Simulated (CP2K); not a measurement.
# NEXAFS of propyne from linear-response TDDFT, part 2 of 3

Wanted: line positions and strengths at the C K edge of propyne.

CP2K 2026.2; core excitations of propyne by linear-response TDDFT with core-valence separation.

So far. Step 2 (Geometry): The optimisation converged. Bond lengths (Å): C1–C2 1.456, C2–C3 1.212, C–H 1.069 to 1.100.

### 4. GW2X correction, C K edge

Level of this step: core excitations by linear-response TDDFT with core-valence separation, all-electron GAPW, PBEh(45%), GW2X correction of the core level (CP2K).

Changed: GW2X switched on. The orbitals of the earlier run with this functional and basis are copied in, so most of the SCF is skipped.

The input, run.inp:

```
&GLOBAL
  PROJECT mol
  RUN_TYPE ENERGY
  PRINT_LEVEL LOW
  PREFERRED_DIAG_LIBRARY SCALAPACK
&END GLOBAL
&FORCE_EVAL
  &DFT
    BASIS_SET_FILE_NAME EMSL_BASIS_SETS
    POTENTIAL_FILE_NAME POTENTIAL
    AUTO_BASIS RI_XAS MEDIUM
    CHARGE 0
    &MGRID
      CUTOFF 300
      REL_CUTOFF 50
      NGRIDS 5
    &END MGRID
    &QS
      METHOD GAPW
    &END QS
    &POISSON
      PERIODIC NONE
      PSOLVER WAVELET
    &END POISSON
    &SCF
      SCF_GUESS RESTART
      EPS_SCF 1.0E-07
      MAX_SCF 60
    &END SCF
    &XC
      &XC_FUNCTIONAL
        &HYB_GGA_XC_PBEH
          _BETA 0.45
        &END HYB_GGA_XC_PBEH
      &END XC_FUNCTIONAL
      &HF
        FRACTION 0.45
        &MEMORY
          MAX_MEMORY 3000
        &END MEMORY
      &END HF
    &END XC
    &XAS_TDP
      &DONOR_STATES
        DEFINE_EXCITED BY_INDEX
        ATOM_LIST 1 2 3
        STATE_TYPES 1s 1s 1s
        N_SEARCH 3
        LOCALIZE
      &END DONOR_STATES
      TAMM_DANCOFF T
      N_EXCITED 30
      GRID C 150 200
      &KERNEL
        RI_REGION 3
        &XC_FUNCTIONAL
          &HYB_GGA_XC_PBEH
            _BETA 0.45
          &END HYB_GGA_XC_PBEH
        &END XC_FUNCTIONAL
        &EXACT_EXCHANGE
          FRACTION 0.45
        &END EXACT_EXCHANGE
      &END KERNEL
      &GW2X
      &END GW2X
    &END XAS_TDP
    &LOCALIZE
    &END LOCALIZE
  &END DFT
  &SUBSYS
    &CELL
      ABC 13 13 13
      PERIODIC NONE
    &END CELL
    &TOPOLOGY
      &CENTER_COORDINATES
      &END CENTER_COORDINATES
    &END TOPOLOGY
    &COORD
      C    -0.940727   -0.092194   -0.125131
      C     0.495549    0.048139    0.066676
      C     1.691212    0.165336    0.225264
      H    -1.172957   -0.971212   -0.743584
      H    -1.360954    0.792007   -0.625968
      H    -1.458220   -0.211457    0.837679
      H     2.746097    0.269381    0.365064
    &END COORD
    &KIND C
      BASIS_SET aug-cc-pVTZ
      POTENTIAL ALL
    &END KIND
    &KIND H
      BASIS_SET aug-cc-pVTZ
      POTENTIAL ALL
    &END KIND
  &END SUBSYS
&END FORCE_EVAL
```

Started as:

```bash
$ OMP_NUM_THREADS=2 cp2k.psmp -i run.inp -o run.out
```

Numbers of over 12 decimals in the logs are rounded to 6 here.

Output:

```text
 [... SCF ...]
 Total energy:                                              -116.557764
 [...]
  # Start of calculations for donor state of type 1s for atom   2 of kind C
    The following localized MO(s) have been associated with the donor state(s)
    based on the overlap with the components of a minimal STO basis:
                                             Spin   MO index     overlap(sum)
                                                1          2          1.01034
    The next best overlap for spin 1 is 0.00000 for MO with index    1
    Mulliken population analysis retricted to the associated MO(s) yields:
                                                  Spin  MO index     charge
                                                     1         2      1.012
    - GW2X correction for donor MO with spin  1 and MO index    2:
                             iteration                convergence (eV)
                                     1                       12.230363
                                     2                        2.456994
                                     3                        0.037658
                                     4                        0.000008
      Final GW2X shift for this donor MO (eV):   4.370037
    Calculations done:
    First singlet XAS excitation energy (eV):                286.282695
    Ionization potentials for XPS (GW2X):                    290.284887
  # Start of calculations for donor state of type 1s for atom   3 of kind C
    The following localized MO(s) have been associated with the donor state(s)
    based on the overlap with the components of a minimal STO basis:
                                             Spin   MO index     overlap(sum)
                                                1          3          1.00737
    The next best overlap for spin 1 is 0.00000 for MO with index    1
    Mulliken population analysis retricted to the associated MO(s) yields:
                                                  Spin  MO index     charge
                                                     1         3      1.009
    - GW2X correction for donor MO with spin  1 and MO index    3:
                             iteration                convergence (eV)
[...]
Final GW2X shift for this donor MO (eV):   4.573968
    Calculations done:
    First singlet XAS excitation energy (eV):                286.293151
    Ionization potentials for XPS (GW2X):                    290.040649
  # Computing the RI 3-center Exchange integrals for batch    2(/   2) of 1 atoms of kind: C
  # Start of calculations for donor state of type 1s for atom   1 of kind C
    The following localized MO(s) have been associated with the donor state(s)
    based on the overlap with the components of a minimal STO basis:
                                             Spin   MO index     overlap(sum)
                                                1          1          1.00358
    The next best overlap for spin 1 is 0.00000 for MO with index    1
    Mulliken population analysis retricted to the associated MO(s) yields:
                                                  Spin  MO index     charge
                                                     1         1      1.005
    - GW2X correction for donor MO with spin  1 and MO index    1:
                             iteration                convergence (eV)
[...]
3                        0.012652
                                     4                        0.000001
      Final GW2X shift for this donor MO (eV):   5.183613
    Calculations done:
    First singlet XAS excitation energy (eV):                289.211859
    Ionization potentials for XPS (GW2X):                    291.484918
  !===========================================================================!
  !     End of TDDFPT driven X-rays absorption spectroscopy calculations      !
  !===========================================================================!
 ENERGY| Total FORCE_EVAL ( QS ) energy [hartree]           -115.900419
```

It took 42 s on 2 threads of Arm Neoverse V1, shared host; peak memory 3.4 GiB; 76 s of CPU time.

The closing ENERGY line (-115.900 Ha) differs from the SCF total energy (-116.558 Ha); it is printed after the GW2X step and isn't used here.

Against PBEh(45%) in aug-cc-pVTZ, the leading lines move by +5.19 eV (C1, to 289.59), +4.37 eV (C2, to 286.28) and +4.57 eV (C3, to 286.29).

```csv
atom,GW2X shift (eV),core ionisation energy (eV),leading line (eV),term value (eV)
C1,5.18,291.48,289.59,1.89
C2,4.37,290.28,286.28,4.00
C3,4.57,290.04,286.29,3.75
```

### 5. Another basis, C K edge

Changed: basis from aug-cc-pVTZ to pc-2.

The input, run.inp:

```
&GLOBAL
  PROJECT mol
  RUN_TYPE ENERGY
  PRINT_LEVEL LOW
  PREFERRED_DIAG_LIBRARY SCALAPACK
&END GLOBAL
&FORCE_EVAL
  &DFT
    BASIS_SET_FILE_NAME EMSL_BASIS_SETS
    POTENTIAL_FILE_NAME POTENTIAL
    AUTO_BASIS RI_XAS MEDIUM
    CHARGE 0
    &MGRID
      CUTOFF 300
      REL_CUTOFF 50
      NGRIDS 5
    &END MGRID
    &QS
      METHOD GAPW
    &END QS
    &POISSON
      PERIODIC NONE
      PSOLVER WAVELET
    &END POISSON
    &SCF
      SCF_GUESS ATOMIC
      EPS_SCF 1.0E-07
      MAX_SCF 60
    &END SCF
    &XC
      &XC_FUNCTIONAL
        &HYB_GGA_XC_PBEH
          _BETA 0.45
        &END HYB_GGA_XC_PBEH
      &END XC_FUNCTIONAL
      &HF
        FRACTION 0.45
        &MEMORY
          MAX_MEMORY 3000
        &END MEMORY
      &END HF
    &END XC
    &XAS_TDP
      &DONOR_STATES
        DEFINE_EXCITED BY_INDEX
        ATOM_LIST 1 2 3
        STATE_TYPES 1s 1s 1s
        N_SEARCH 3
        LOCALIZE
      &END DONOR_STATES
      TAMM_DANCOFF T
      N_EXCITED 30
      GRID C 150 200
      &KERNEL
        RI_REGION 3
        &XC_FUNCTIONAL
          &HYB_GGA_XC_PBEH
            _BETA 0.45
          &END HYB_GGA_XC_PBEH
        &END XC_FUNCTIONAL
        &EXACT_EXCHANGE
          FRACTION 0.45
        &END EXACT_EXCHANGE
      &END KERNEL
    &END XAS_TDP
    &LOCALIZE
    &END LOCALIZE
  &END DFT
  &SUBSYS
    &CELL
      ABC 13 13 13
      PERIODIC NONE
    &END CELL
    &TOPOLOGY
      &CENTER_COORDINATES
      &END CENTER_COORDINATES
    &END TOPOLOGY
    &COORD
      C    -0.940727   -0.092194   -0.125131
      C     0.495549    0.048139    0.066676
      C     1.691212    0.165336    0.225264
      H    -1.172957   -0.971212   -0.743584
      H    -1.360954    0.792007   -0.625968
      H    -1.458220   -0.211457    0.837679
      H     2.746097    0.269381    0.365064
    &END COORD
    &KIND C
      BASIS_SET pc-2
      POTENTIAL ALL
    &END KIND
    &KIND H
      BASIS_SET pc-2
      POTENTIAL ALL
    &END KIND
  &END SUBSYS
&END FORCE_EVAL
```

Output:

```text
 [... SCF ...]
 Total energy:                                              -116.560502
 [...]
  # Start of calculations for donor state of type 1s for atom   2 of kind C
    The following localized MO(s) have been associated with the donor state(s)
    based on the overlap with the components of a minimal STO basis:
                                             Spin   MO index     overlap(sum)
                                                1          2          0.99887
[...]
Mulliken population analysis retricted to the associated MO(s) yields:
                                                  Spin  MO index     charge
                                                     1         1      0.998
    Calculations done:
    First singlet XAS excitation energy (eV):                284.337667
  !===========================================================================!
  !     End of TDDFPT driven X-rays absorption spectroscopy calculations      !
  !===========================================================================!
 ENERGY| Total FORCE_EVAL ( QS ) energy [hartree]           -116.560502
```

Run time: 46 s. Hardware: 2 threads; peak memory 1.5 GiB; 77 s of CPU time.

Against PBEh(45%) in aug-cc-pVTZ, the leading lines move by +0.08 eV (C1, to 284.48), +0.09 eV (C2, to 282.00) and +0.07 eV (C3, to 281.79). The next line of C1 over the strength cut lies 1.49 eV higher, against 1.10.

```csv
atom,energy (eV),states,"strength, one atom"
C1 (bonded to C and 3 H),284.34,1,0.0034
,284.48,2,0.0276
,285.97,2,0.0467
,286.64,1,0.0067
C2 (bonded to 2 C),282.00,2,0.1109
,286.53,2,0.0017
,286.59,1,0.0017
,287.90,1,0.0220
C3 (bonded to C and H),281.79,2,0.0971
,284.13,1,0.0101
,284.64,1,0.0045
,286.56,2,0.0084
```

### 6. Another basis, C K edge

Changed: basis from aug-cc-pVTZ to 6-31G*.

The input, run.inp:

```
&GLOBAL
  PROJECT mol
  RUN_TYPE ENERGY
  PRINT_LEVEL LOW
  PREFERRED_DIAG_LIBRARY SCALAPACK
&END GLOBAL
&FORCE_EVAL
  &DFT
    BASIS_SET_FILE_NAME EMSL_BASIS_SETS
    POTENTIAL_FILE_NAME POTENTIAL
    AUTO_BASIS RI_XAS MEDIUM
    CHARGE 0
    &MGRID
      CUTOFF 300
      REL_CUTOFF 50
      NGRIDS 5
    &END MGRID
    &QS
      METHOD GAPW
    &END QS
    &POISSON
      PERIODIC NONE
      PSOLVER WAVELET
    &END POISSON
    &SCF
      SCF_GUESS ATOMIC
      EPS_SCF 1.0E-07
      MAX_SCF 60
    &END SCF
    &XC
      &XC_FUNCTIONAL
        &HYB_GGA_XC_PBEH
          _BETA 0.45
        &END HYB_GGA_XC_PBEH
      &END XC_FUNCTIONAL
      &HF
        FRACTION 0.45
        &MEMORY
          MAX_MEMORY 3000
        &END MEMORY
      &END HF
    &END XC
    &XAS_TDP
      &DONOR_STATES
        DEFINE_EXCITED BY_INDEX
        ATOM_LIST 1 2 3
        STATE_TYPES 1s 1s 1s
        N_SEARCH 3
        LOCALIZE
      &END DONOR_STATES
      TAMM_DANCOFF T
      N_EXCITED 30
      GRID C 150 200
      &KERNEL
        RI_REGION 3
        &XC_FUNCTIONAL
          &HYB_GGA_XC_PBEH
            _BETA 0.45
          &END HYB_GGA_XC_PBEH
        &END XC_FUNCTIONAL
        &EXACT_EXCHANGE
          FRACTION 0.45
        &END EXACT_EXCHANGE
      &END KERNEL
    &END XAS_TDP
    &LOCALIZE
    &END LOCALIZE
  &END DFT
  &SUBSYS
    &CELL
      ABC 13 13 13
      PERIODIC NONE
    &END CELL
    &TOPOLOGY
      &CENTER_COORDINATES
      &END CENTER_COORDINATES
    &END TOPOLOGY
    &COORD
      C    -0.940727   -0.092194   -0.125131
      C     0.495549    0.048139    0.066676
      C     1.691212    0.165336    0.225264
      H    -1.172957   -0.971212   -0.743584
      H    -1.360954    0.792007   -0.625968
      H    -1.458220   -0.211457    0.837679
      H     2.746097    0.269381    0.365064
    &END COORD
    &KIND C
      BASIS_SET 6-31G*
      POTENTIAL ALL
    &END KIND
    &KIND H
      BASIS_SET 6-31G*
      POTENTIAL ALL
    &END KIND
  &END SUBSYS
&END FORCE_EVAL
```

Output:

```text
 [... SCF ...]
 Total energy:                                              -116.511129
 [...]
  # Start of calculations for donor state of type 1s for atom   2 of kind C
    The following localized MO(s) have been associated with the donor state(s)
    based on the overlap with the components of a minimal STO basis:
                                             Spin   MO index     overlap(sum)
                                                1          2          0.99808
[...]
Mulliken population analysis retricted to the associated MO(s) yields:
                                                  Spin  MO index     charge
                                                     1         1      0.997
    Calculations done:
    First singlet XAS excitation energy (eV):                285.005759
  !===========================================================================!
  !     End of TDDFPT driven X-rays absorption spectroscopy calculations      !
  !===========================================================================!
 ENERGY| Total FORCE_EVAL ( QS ) energy [hartree]           -116.511129
```

It took 30 s on 2 threads; peak memory 1.1 GiB; 47 s of CPU time.

Against PBEh(45%) in aug-cc-pVTZ, the leading lines move by +0.54 eV (C2, to 282.45) and +0.48 eV (C3, to 282.20); the strength of C2's goes from 0.1086 to 0.1033. For C1 the rule picks another line of the list in the two runs, so no shift is given. The next line of C2 over the strength cut lies 5.17 eV higher, against 4.32.

```csv
atom,energy (eV),states,"strength, one atom"
C1 (bonded to C and 3 H),285.01,2,0.0261
,285.99,1,0.0099
,287.25,2,0.0795
,287.50,1,0.0317
C2 (bonded to 2 C),282.45,2,0.1033
,287.62,1,0.0026
,288.66,2,0.0095
,288.69,1,0.0266
C3 (bonded to C and H),282.20,2,0.0945
,285.30,1,0.0158
,287.51,1,0.0049
,289.29,2,0.0017
```

[end of part 2 of 3]

[Banner, clock and machine lines of the logs are left out without a mark of their own.]

[Logs are printed without paths, hosts, clocks, repeated set-up lines and the standing remarks that a program may print on its own settings, such as how far it seeks lower states.]

[Hosts, paths, dates, database ids (printed as entryN), source tags and the programs' standing remarks are cut or masked in the printed files.]
